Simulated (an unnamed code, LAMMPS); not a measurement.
# Molecular dynamics of liquid hydrogen fluoride at 293 K (108 atoms)

How do the atoms of liquid hydrogen fluoride at 293 K (108 atoms) move, and what local order do they keep?

Program: the unnamed code. Level of theory: Kohn-Sham DFT, PBE, PAW (set soft_2), plane waves. Results are calculated unless marked as measured.

This is a report of a sequence of runs, with most program output left out.

## 1. Starting point

The cell holds 108 atoms: 54 F and 54 H. Cell: a = 12.108 Å, b = 12.108 Å, c = 12.108 Å, α = 90.0°, β = 90.0°, γ = 90.0°. 54 hydrogen fluoride placed at random, at 1.01 g/cm³; overlaps pushed apart, then 10 ps at 393 K with a harmonic two-site HF with charges of 0.5 e and a 12-6 site on F. Snapshot after 20 ps at 293 K and fixed volume.

What the set-up can't give: The network of bonds at the start is that of the classical potential that made the cell, and needn't be the one that DFT or experiment would give. The Brillouin zone is sampled at Γ only, in a cell whose shortest periodic width is 12 Å.

## 2. The classical run that made the cell

A classical potential makes the cell.

This step: classical MD, a harmonic two-site HF with charges of 0.5 e and a 12-6 site on F (LAMMPS 22 Jul 2025 - Update 4).

The input, in.lmp:

```
# liquid hydrogen fluoride
units real
atom_style full
boundary p p p
bond_style harmonic
angle_style harmonic
dihedral_style opls
improper_style harmonic
special_bonds lj 0 0 0.5 coul 0 0 0.75
read_data data.lmp
neigh_modify delay 0 every 1 check yes one 4000
comm_modify cutoff 12.0
timestep 0.5
thermo_style custom step time temp pe press density
thermo_modify norm yes
# push overlapping molecules apart
pair_style soft 2.6
pair_coeff * * 0.0
variable a equal ramp(1,60)
fix ad all adapt 1 pair soft a * * v_a
velocity all create 393 627396 mom yes dist gaussian
fix lim all nve/limit 0.03
fix lan all langevin 393 393 50 627397 zero yes
thermo 1000
run 3000 post no
unfix ad
pair_style lj/cut/coul/long 9.0
pair_modify mix arithmetic tail yes
pair_coeff 1 1 0.1200 2.8300   # F
pair_coeff 2 2 0.0000 1.0000   # H
kspace_style pppm 1.0e-4
thermo 100
minimize 1e-5 1e-3 300 3000
reset_timestep 0
# [... 14 lines left out ...]
compute msd all msd com yes
thermo 5000
fix md all nvt temp 293 293 100
run 20000 post no
print "== T293: mean square displacement over the hold $(c_msd[4]:%.2f) A^2"
unfix md
uncompute msd
write_dump all custom T293.dump id type xs ys zs modify sort id
```

Started as:

```sh
> lmp -in in.lmp -log none -nocite
```

The input also reads data.lmp (atoms, bonds and types; not printed here).

## 3. Single point at the start

The forces at the start show how far the geometry lies from a minimum of this functional.

The input, input.yaml:

```yaml
crystal:
  lattice:
    - [12.10814, 0.0, 0.0]
    - [0.0, 12.10814, 0.0]
    - [0.0, 0.0, 12.10814]
  atoms:
    - { symbol: F, position: [0.80505, 0.18009, 0.82102] }
    - { symbol: H, position: [0.87931, 0.18275, 0.83744] }
    - { symbol: F, position: [0.44248, 0.37823, 0.62378] }
    - { symbol: H, position: [0.39848, 0.38381, 0.68969] }
    - { symbol: F, position: [0.26842, 0.33289, 0.96004] }
    - { symbol: H, position: [0.27318, 0.34632, 0.0379] }
    - { symbol: F, position: [0.38082, 0.10513, 0.15913] }
    - { symbol: H, position: [0.31571, 0.05606, 0.16143] }
    - { symbol: F, position: [0.14099, 0.20627, 0.53103] }
    - { symbol: H, position: [0.18153, 0.16824, 0.58574] }
    - { symbol: F, position: [0.75265, 0.5177, 0.66212] }
    - { symbol: H, position: [0.8279, 0.51669, 0.64024] }
    - { symbol: F, position: [0.87071, 0.49394, 0.27244] }
    - { symbol: H, position: [0.87059, 0.55712, 0.31746] }
    - { symbol: F, position: [0.18293, 0.74606, 0.89645] }
    - { symbol: H, position: [0.16345, 0.66993, 0.91382] }
    - { symbol: F, position: [0.8718, 0.78342, 0.51813] }
    - { symbol: H, position: [0.81677, 0.82478, 0.55434] }
    - { symbol: F, position: [0.24256, 0.92071, 0.57757] }
    - { symbol: H, position: [0.32111, 0.89954, 0.57317] }
    - { symbol: F, position: [0.00449, 0.96474, 0.41696] }
    - { symbol: H, position: [0.02536, 0.88987, 0.4094] }
    - { symbol: F, position: [0.87758, 0.29171, 0.40724] }
    - { symbol: H, position: [0.92842, 0.23333, 0.40991] }
    - { symbol: F, position: [0.74942, 0.40509, 0.48354] }
    - { symbol: H, position: [0.81192, 0.36988, 0.44882] }
    - { symbol: F, position: [0.1328, 0.56779, 0.93608] }
    - { symbol: H, position: [0.097, 0.49775, 0.92738] }
    - { symbol: F, position: [0.13892, 0.55198, 0.59116] }
    - { symbol: H, position: [0.18426, 0.49217, 0.56587] }
    - { symbol: F, position: [0.58947, 0.89327, 0.40432] }
    - { symbol: H, position: [0.54288, 0.9069, 0.33861] }
    - { symbol: F, position: [0.5253, 0.91498, 0.23656] }
    - { symbol: H, position: [0.52581, 0.90463, 0.15705] }
    - { symbol: F, position: [0.85454, 0.3481, 0.94193] }
    - { symbol: H, position: [0.78355, 0.34965, 0.98771] }
    - { symbol: F, position: [0.90708, 0.98193, 0.70706] }
    - { symbol: H, position: [0.98336, 0.9837, 0.70242] }
    - { symbol: F, position: [0.71247, 0.89425, 0.54962] }
    - { symbol: H, position: [0.65022, 0.90901, 0.50056] }
    - { symbol: F, position: [0.60469, 0.4597, 0.75898] }
    - { symbol: H, position: [0.6639, 0.48547, 0.70812] }
    - { symbol: F, position: [0.21464, 0.01845, 0.15244] }
    - { symbol: H, position: [0.13916, 0.02024, 0.13243] }
    - { symbol: F, position: [0.24268, 0.35145, 0.16009] }
    - { symbol: H, position: [0.27027, 0.32652, 0.23043] }
    - { symbol: F, position: [0.37867, 0.50886, 0.04301] }
    - { symbol: H, position: [0.41838, 0.49238, 0.9707] }
    - { symbol: F, position: [0.93887, 0.52761, 0.59779] }
    - { symbol: H, position: [0.0172, 0.53546, 0.61151] }
    - { symbol: F, position: [0.43445, 0.86257, 0.55875] }
    - { symbol: H, position: [0.4614, 0.7928, 0.53005] }
    - { symbol: F, position: [0.98601, 0.194, 0.8592] }
    - { symbol: H, position: [0.05667, 0.16037, 0.86918] }
    - { symbol: F, position: [0.15999, 0.10442, 0.86823] }
    - { symbol: H, position: [0.18824, 0.02916, 0.88024] }
    - { symbol: F, position: [0.03821, 0.04529, 0.07595] }
    - { symbol: H, position: [0.98423, 0.10232, 0.09408] }
    - { symbol: F, position: [0.09089, 0.94875, 0.67408] }
    - { symbol: H, position: [0.1575, 0.93109, 0.63166] }
    - { symbol: F, position: [0.26786, 0.12039, 0.642] }
    - { symbol: H, position: [0.331, 0.13629, 0.68441] }
    - { symbol: F, position: [0.62883, 0.55078, 0.4763] }
    - { symbol: H, position: [0.6758, 0.48619, 0.48228] }
    - { symbol: F, position: [0.92263, 0.18449, 0.10033] }
    - { symbol: H, position: [0.92942, 0.25337, 0.14696] }
    - { symbol: F, position: [0.43222, 0.15642, 0.72599] }
    - { symbol: H, position: [0.49746, 0.17462, 0.76582] }
    - { symbol: F, position: [0.53787, 0.8486, 0.05272] }
    - { symbol: H, position: [0.59389, 0.83088, 0.9983] }
    - { symbol: F, position: [0.21136, 0.38155, 0.56551] }
    - { symbol: H, position: [0.19058, 0.31018, 0.53481] }
    - { symbol: F, position: [0.47144, 0.48189, 0.88446] }
    - { symbol: H, position: [0.53522, 0.48036, 0.83699] }
    - { symbol: F, position: [0.47474, 0.28552, 0.46741] }
    - { symbol: H, position: [0.47126, 0.3255, 0.53821] }
    - { symbol: F, position: [0.06231, 0.77931, 0.40229] }
    - { symbol: H, position: [0.09946, 0.71528, 0.37011] }
    [... 24 atom lines left out ...]
    - { symbol: F, position: [0.3168, 0.36065, 0.78076] }
    - { symbol: H, position: [0.28619, 0.34901, 0.84712] }
    - { symbol: F, position: [0.3428, 0.30249, 0.32057] }
    - { symbol: H, position: [0.39991, 0.28236, 0.37224] }
    - { symbol: F, position: [0.99088, 0.14952, 0.39824] }
    - { symbol: H, position: [0.00702, 0.07134, 0.40214] }
kpoints:
  mp_grid: { grid: [1, 1, 1] }
hamiltonian:
  xc: pbe
scf:
  occupations: { method: fermi_dirac, width: 0.025 }
output:
  forces: true
```

Started as:

```sh
> dft run input.yaml --threads 4 --pin off --max-ram 8192MiB --backend cpu --events-out ev --progress --plain --runs-dir out
```

Wall time 12 s (4 threads of Arm Neoverse V2, shared host); peak memory 1.8 GiB; 43 s of CPU time.

The run gave:

```yaml
free_energy: -44518.1241 eV
free_energy_per_atom: -412.2049 eV/atom
scf_cycles: 9
r_m_s_force_component: 0.8377 eV/Å
longest_force: 4.572 eV/Å
fermi_energy: -2.341 eV
```

The r.m.s. force component of 0.84 eV/Å sets the starting point.

Length of the force by element:

```csv
element,coordination,atoms,mean length of the force (eV/Å),spread,least,most
F,all,54,1.45,0.798,0.308,4.57
H,all,54,1.03,0.644,0.285,3.49
```

## 4. Dynamics started at 293 K

A Langevin thermostat couples each atom to a heat bath, at the price of damped dynamics. The time step is 0.5 fs, short enough for the stretching of bonds to hydrogen.

Edit input.yaml of step 3 so:

```diff
@@ -15 +15,8 @@
   forces: true
+md:
+  timestep: 0.5
+  n_steps: 280
+  ensemble: nvt_langevin
+  temperature: 293
+  initial_velocities: maxwell_boltzmann
+  seed: 8453
```

Wall time 32 min (4 threads); peak memory 1.9 GiB.

The program notes that it switched symmetry off.

The trajectory, sampled:

```csv
time (fs),T (K),potential (meV/atom)
0.0,290,0.0
9.5,451,-22.0
18.5,383,-15.3
28.0,439,-26.2
37.5,472,-33.0
46.5,444,-32.9
56.0,483,-42.1
65.5,467,-41.6
74.5,442,-43.2
84.0,449,-44.7
93.5,386,-42.6
102.5,333,-37.9
112.0,338,-41.0
121.5,313,-39.0
130.5,296,-37.5
140.0,337,-40.1
```

Mean square displacement from the first frame to the last: F 0.56 Å², H 0.45 Å².

The mean square displacement by time lag:

```csv
time lag (fs),F (Å²),H (Å²)
0.5,1.6e-5,2.2e-4
3.0,5.6e-4,0.00713
6.0,0.00220,0.0232
9.0,0.00484,0.0434
14.5,0.0122,0.0904
17.5,0.0174,0.111
20.5,0.0235,0.126
23.5,0.0303,0.137
26.5,0.0378,0.142
29.0,0.0447,0.142
32.0,0.0536,0.139
38.0,0.0736,0.134
41.0,0.0846,0.134
43.5,0.0943,0.137
46.5,0.106,0.144
49.5,0.119,0.154
52.5,0.132,0.167
55.5,0.146,0.182
61.0,0.172,0.212
64.0,0.187,0.229
67.0,0.202,0.244
70.0,0.217,0.259
```

The drift taken off is the plain mean over atoms, not the centre of mass, so with hydrogen in the cell the heavy atoms' values at short lags are too large.

Over the second half of 140 fs the temperature averages 366 K, falling from about 433 to 317 K (means over the first and last quarter of that half). From first frame to last F has the largest mean square displacement, 0.56 Å² at the end; the farthest move is 1.83 Å. The mean temperature of 366 K lies well off the 293 K of the input, so the thermostat hasn't yet brought the run to equilibrium. The run spans 0.14 ps, too short for its means to be equilibrium values.

## 5. Structure statistics late in the run

The g(r) is a mean over the second half.

Density 1.01 g/cm³, 16.44 Å³ an atom.

Mean of 14 frames. Pair distribution functions g(r), in bins of 0.2 Å:

```csv
r (Å),total,F-F,F-H,H-H
0.80,0.05,0.00,0.09,0.00
1.00,7.01,0.00,13.98,0.00
1.20,0.00,0.00,0.00,0.00
1.40,0.28,0.00,0.56,0.00
1.60,1.22,0.00,2.42,0.00
1.80,0.65,0.00,1.28,0.03
2.00,0.37,0.00,0.37,0.71
2.20,0.49,0.00,0.11,1.74
2.40,0.74,0.99,0.20,1.58
2.60,0.97,2.46,0.31,0.83
2.80,0.81,1.45,0.55,0.69
3.00,1.03,1.09,1.14,0.76
3.20,1.16,0.87,1.37,1.00
3.40,1.08,0.96,1.28,0.81
3.60,1.08,0.93,1.24,0.89
3.80,1.09,0.92,1.18,1.08
4.00,0.99,0.94,1.07,0.88
4.20,1.03,1.03,0.98,1.13
4.40,1.06,1.11,0.91,1.34
4.60,0.99,1.02,0.89,1.19
4.80,0.97,1.05,0.90,1.04
5.00,0.94,1.03,0.91,0.92
5.20,0.94,0.96,0.98,0.86
5.40,0.98,0.84,1.08,0.92
5.60,0.97,0.90,1.05,0.86
5.80,1.00,0.96,1.02,0.97
6.00,1.02,1.06,1.02,0.98
```

(Continued in part 2 of 2.)

[Logs are printed without paths, hosts, clocks, repeated set-up lines and the standing remarks that a program may print on its own settings, such as how far it seeks lower states.]

[Hosts, paths, dates, database ids (printed as entryN), source tags and the programs' standing remarks are cut or masked in the printed files.]
